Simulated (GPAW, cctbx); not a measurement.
# CsCaSnSbO6: deformation density and structure factors from DFT

Question: by how much does bonding change the X-ray structure factors of CsCaSnSbO6, how firmly does DFT give the change, and what does a routine refinement make of it?

The start was made by putting kin elements into a known structure type; the compound need not exist, or be stable, in this form. All numbers below are calculated.

## Step 1: Find the equilibrium geometry

The density hangs on the geometry, so cell and atoms are relaxed first, with the symmetry held. The cutoff is set higher than for the density because stress converges slowly with plane waves.

Settings: GPAW 26.7.0, PBE, 900 eV, 3×3×3 k-points, Fermi–Dirac width 0.05 eV, BFGS to 0.03 eV/Å.

```text
cell
1.0
     0.000000000    4.321000000    4.321000000
     4.321000000    0.000000000    4.321000000
     4.321000000    4.321000000    0.000000000
Cs Sb Sn Ca O
1 1 1 1 6
Direct
0.250000000 0.250000000 0.250000000
0.000000000 0.000000000 0.000000000
0.500000000 0.500000000 0.500000000
0.750000000 0.750000000 0.750000000
0.241700000 0.241700000 0.758300000
0.758300000 0.758300000 0.241700000
0.241700000 0.758300000 0.241700000
0.758300000 0.241700000 0.758300000
0.241700000 0.758300000 0.758300000
0.758300000 0.241700000 0.241700000
```

```console
$ OMP_NUM_THREADS=1 mpirun -n 4 gpaw python run.py > gpaw.log
```

```text
BFGS:    0      -57.921153        1.299955
BFGS:    1      -57.999209        1.266810
BFGS:    2      -58.506662        0.942475
BFGS:    3      -58.791183        0.605737
BFGS:    4      -58.893652        0.741217
BFGS:    5      -58.941836        0.478725
BFGS:    6      -58.968154        0.027876
cell  5.8200 5.8200 5.8200  60.00 60.00 60.00
volume 139.396 A^3, largest force 0.005 eV/A, largest stress 0.32 GPa
```

The cell moved far, while the k-mesh and basis were chosen for the start, so the final shape may be somewhat biased.

After 6 steps the volume has changed by -13.6 % and the energy by -1.047 eV; the largest stress left is 0.32 GPa. It took 64 s on 4 cores of AMD EPYC 9B45 (Zen 5) (shared host), peak memory 1.7 GiB.

Relaxed structure: F-43m (no. 216), a = 8.2307 Å, b = 8.2307 Å, c = 8.2307 Å, α = 90.00°, β = 90.00°, γ = 90.00°.

| atom | mult. | x | y | z |
| --- | --- | --- | --- | --- |
| Cs1 | 4 | 1/4 | 1/4 | 3/4 |
| Sb1 | 4 | 0 | 0 | 0 |
| Sn1 | 4 | 1/2 | 0 | 0 |
| Ca1 | 4 | 1/4 | 3/4 | 3/4 |
| O1 | 24 | 1/2 | 0.2547 | 0 |

## Step 2: Density and charge transfer

X-rays see the whole electron density, so the PAW density is rebuilt with its core regions. Subtracting spherical free atoms from the same code cancels the cores and leaves the deformation density Δρ, the part due to bonding.

Settings: PBE, 550 eV, 4×4×4 k-points, Fermi–Dirac width 0.05 eV; primitive cell of 10 atoms.

```console
$ OMP_NUM_THREADS=1 mpirun -n 4 gpaw python run.py > gpaw.log
```

```text
|iter:   1|       0s |  -65.655537 | +0.59 |       |
|iter:   2|       1s |  -63.629662 | -0.44 | -0.92 |
|iter:   3|       1s |  -57.776564 | -0.01 | -0.98 |
...
|iter:  11|       4s |  -57.819820c| -6.58 | -5.27c|
|iter:  12|       4s |  -57.819820c| -7.36 | -5.84c|
|iter:  13|       5s |  -57.819820c| -7.75c| -6.38c|
```

```text
grid (64, 64, 64)  electrons 224.000  moved by bonding 2.955 e
deformation density beyond 0.5 A of the nuclei: max 0.281, min -0.172 e/A^3
atom        x       y       z   Voronoi charge  moment
Cs1    0.7500  0.7500  0.7500      0.084       0.00
Sb2    0.0000  0.0000  0.0000      0.679       0.00
Sn3    0.5000  0.5000  0.5000      0.655       0.00
Ca4    0.2500  0.2500  0.2500      0.389       0.00
O 5    0.7547  0.2453  0.7547     -0.301       0.00
O 6    0.2453  0.7547  0.2453     -0.301       0.00
O 7    0.2453  0.2453  0.7547     -0.301       0.00
O 8    0.7547  0.7547  0.2453     -0.301       0.00
O 9    0.2453  0.7547  0.7547     -0.301       0.00
O 10   0.7547  0.2453  0.2453     -0.301       0.00
mean inner potential of superposed free atoms 20.357 V
total magnetic moment 0.000 muB
```

Deformation density in a plane through the shortest contact of the Sb atom at the origin, in 0.01 e/Å³ (clipped at ±99); x from -1.6 to 3.6 Å, y from 2.4 down to -2.4 Å:

```text
 -2  -1   5  12   .   .  14   6   0  -2  -2  -2  -2   0   6  15
 -2   0   7  20   .   .  23   8   1  -2  -3  -3  -2   1   8  21
 -2  -1   4  11  -4   .  12   5  -1  -2  -2  -2  -2  -1   5  11
 -1  -2  -3   3  10  11   5  -2  -2  -1   0   0  -1  -2  -3   2
  6  -1  -8 -13  -9  -8 -13  -9  -2   5   9   8   5  -3  -8 -12
 12   8  -8  -9   7   .  -6 -11   6  12   .  16  11   3 -10  -4
-19  13  -4   5   .   .  11  -7  11  -4   .   .   5   7  -8  13
 12   8  -8  -9   6   .  -6 -11   6  12   .  16  10   3 -10  -4
  6  -1  -8 -13  -9  -8 -13  -9  -2   5   9   8   4  -2  -8 -11
 -1  -2  -3   3  10  11   5  -2  -2  -1   0   0  -1  -2  -2   2
 -2  -1   4  11  -2   .  12   5  -1  -2  -2  -2  -2  -1   5  10
 -2   0   7  20   .   .  22   8   1  -2  -3  -3  -2   1   8  21
 -2  -1   5  13   .   .  13   6   0  -2  -2  -2  -2   0   6  15
```

Atoms in or within 0.15 Å of the plane: Sb (0.0, 0.0), O (2.0, 0.0), O (0.0, 2.0), O (0.0, -2.0) Å. Dots mark points within about 0.45 Å of a nucleus; large values next to them are atomic features.

O gains most (-0.30 e) and Sb loses most (+0.68 e); O is the most electronegative element, but the order of the others doesn't follow electronegativity. Such charges fall far short of formal ones, since overlapping free atoms already put density on their neighbours. Along the shortest contact from the Sb atom at the map's origin, Sb–O at 2.02 Å, Δρ is +0.02 e/Å³ at the midpoint and highest, +0.14, 1.31 Å from Sb (points within 0.5 Å of a nucleus left out): little sits at the middle, as in a polar contact, whose build-up shifts to the more electronegative atom. At the midpoints of other shortest contacts it is 0.00 (Sn–O, 2.10 Å), -0.05 (O–O, 2.85 Å), 0.00 (Cs–O, 2.91 Å) and -0.01 (Ca–O, 2.91 Å) e/Å³. Point values carry grid noise of about 0.01 e/Å³. The run needed 13 iterations, 12 s.

## Step 3: Structure factors

The Fourier components of Δρ, added to those of the free atoms, give the static X-ray structure factors; the Mott–Bethe relation turns them into the Fourier components V of the potential that fast electrons feel.

```text
static structure factors of the conventional cell: F in electrons, V (Mott-Bethe) in volts
   h  k  l      d  |F| table  |F| free   |F| DFT   change   |V| free  |V| DFT  change %
   1  1  1  4.7520   132.732   132.685   133.532    0.847     1.425    1.270    -10.9
   0  2  0  4.1154   156.097   155.664   155.524   -0.141     1.733    1.753      1.1
   0  2  2  2.9100   533.549   534.044   529.963   -4.080     7.391    7.675      3.8
   1  3  1  2.4816   118.122   118.213   118.055   -0.158     1.104    1.112      0.7
   2  2  2  2.3760    39.227    38.477    45.625    7.148     2.283    1.951    -14.5
   0  4  0  2.0577   640.157   639.600   645.048    5.448     8.908    8.719     -2.1
   1  3  3  1.8883   109.047   109.172   108.955   -0.217     0.908    0.914      0.6
   0  4  2  1.8404   121.143   120.728   122.587    1.859     1.307    1.255     -4.0
   2  4  2  1.6801   448.068   448.171   448.652    0.481     4.446    4.435     -0.3
   3  3  3  1.5840   103.171   103.202   103.231    0.029     0.778    0.776     -0.2
   1  5  1  1.5840   103.431   103.465   103.496    0.030     0.780    0.779     -0.1
   0  4  4  1.4550   534.599   534.456   535.188    0.732     6.276    6.263     -0.2
   1  5  3  1.3912    98.616    98.545    98.475   -0.070     0.666    0.667      0.2
   2  4  4  1.3718   101.891   101.703   102.242    0.539     1.013    1.005     -0.8
```

The largest X-ray change is +7.15 e on 222, 18.6 % of |F|. For electrons V goes as (Z − F)/g², and among components above 0.1 V the largest relative change is this: |V| of 222 moves by -14.5 % (2.28 to 1.95 V) against +18.6 % in |F|. The tabulated Hartree–Fock atoms differ from the free DFT atoms by up to 0.75 e, so the choice of reference atom matters too.

## Step 4: Convergence

Cutoff and k-mesh: one is changed at a time, to find what the result needs.

```
         run  ΔF 222 (e)  ΔF 040 (e)  ΔF 022 (e)  q(O) (e)  moved (e)   time
550 eV 4×4×4      +7.148      +5.448      -4.080    -0.301      2.955   12 s
250 eV 4×4×4      +3.292      +1.308      -3.009    -0.261      4.063  6.8 s
350 eV 4×4×4      +6.285      +4.479      -3.839    -0.291      3.160  8.4 s
750 eV 4×4×4      +7.180      +5.482      -4.091    -0.301      2.955   20 s
550 eV 2×2×2      +7.124      +5.523      -3.982    -0.297      2.925  8.1 s
550 eV 3×3×3      +7.135      +5.452      -4.061    -0.300      2.947  9.9 s
```

Within 0.14 e of the base on all three: 550 eV 2×2×2, 550 eV 3×3×3 and 750 eV 4×4×4. The largest error, 4.140 e, comes with 250 eV 4×4×4. The moved charge is off by up to 37 % among these runs. Times are from shared hosts.

## Step 5: Refining ordinary atoms against data with bonding

Routine crystallography fits spherical atoms. To see the bias, intensities are simulated from tabulated atoms plus the DFT change ΔF, so that bonding alone can misfit (9184 reflections of the full sphere, merged to the counts below, to 0.4 Å, 0.5 % proportional noise plus counting noise, assumed isotropic U as listed, Δρ smeared by the mean U) and refined with cctbx over different ranges.

| range | data | R1 | GooF | U Cs1 (true 0.0064) | U Sb1 (true 0.0066) | U Sn1 (true 0.0067) | U Ca1 (true 0.0093) | largest shift (Å) | Δρ max, min (e/Å³) |
| --- | --- | --- | --- | --- | --- | --- | --- | --- | --- |
| all data | 510 | 0.0046 | 1.25 | 0.0064 | 0.0064 | 0.0069 | 0.0093 | 0.0125 | 0.35, -0.21 |
| low resolution, d > 0.84 | 70 | 0.0042 | 2.25 | 0.0064 | 0.0069 | 0.0063 | 0.0096 | 0.0052 | 0.19, -0.13 |
| high order, d < 0.75 | 414 | 0.0047 | 0.99 | 0.0064 | 0.0064 | 0.0069 | 0.0093 | 0.0095 | 0.15, -0.17 |
| occupancies free, d > 0.7 | 114 | 0.0036 | 1.41 | 0.0065 | 0.0060 | 0.0074 | 0.0091 | 0.0333 | 0.13, -0.15 |

With all data GooF is 1.25, diluted by the many high-angle data; the misfit shows at low resolution; the top residual peak lies 0.35 Å from O and 2.08 Å from Sb. No U is off by more than 3 s.u. at low resolution. With Cs1 held at 1 and the scale free, the other occupancies refine to Sb1 1.019(0.143), Sn1 0.980(0.126), Ca1 0.999(0.038) and O1 1.048(0.011), on sites that are all full: they absorb part of the misfit, and only ratios to the fixed site mean anything.

## Step 6: Answer

Bonding moves 2.96 e in the primitive cell of CsCaSnSbO6 and changes the structure factors of the conventional cell in the table above by at most 7.15 e (222, 18.6 %). The shortest bond, Sb–O, has Δρ = +0.02 e/Å³ at its midpoint, low for a shared bond; with the charge transfer this is a polar contact. Within 0.14 e of the base on all three: 550 eV 2×2×2, 550 eV 3×3×3 and 750 eV 4×4×4. The largest error, 4.140 e, comes with 250 eV 4×4×4. The moved charge is off by up to 37 % among these runs. With all data GooF is 1.25, diluted by the many high-angle data. Limits: static density, frozen cores, no spin–orbit coupling.

[Outputs are excerpts: Python notices, other lines and further rows are left out; steps that failed or that the build refused (PBEsol, TPSS) are not shown.]

[Logs are printed without paths, hosts, clocks, repeated set-up lines and the standing remarks that a program may print on its own settings, such as how far it seeks lower states.]
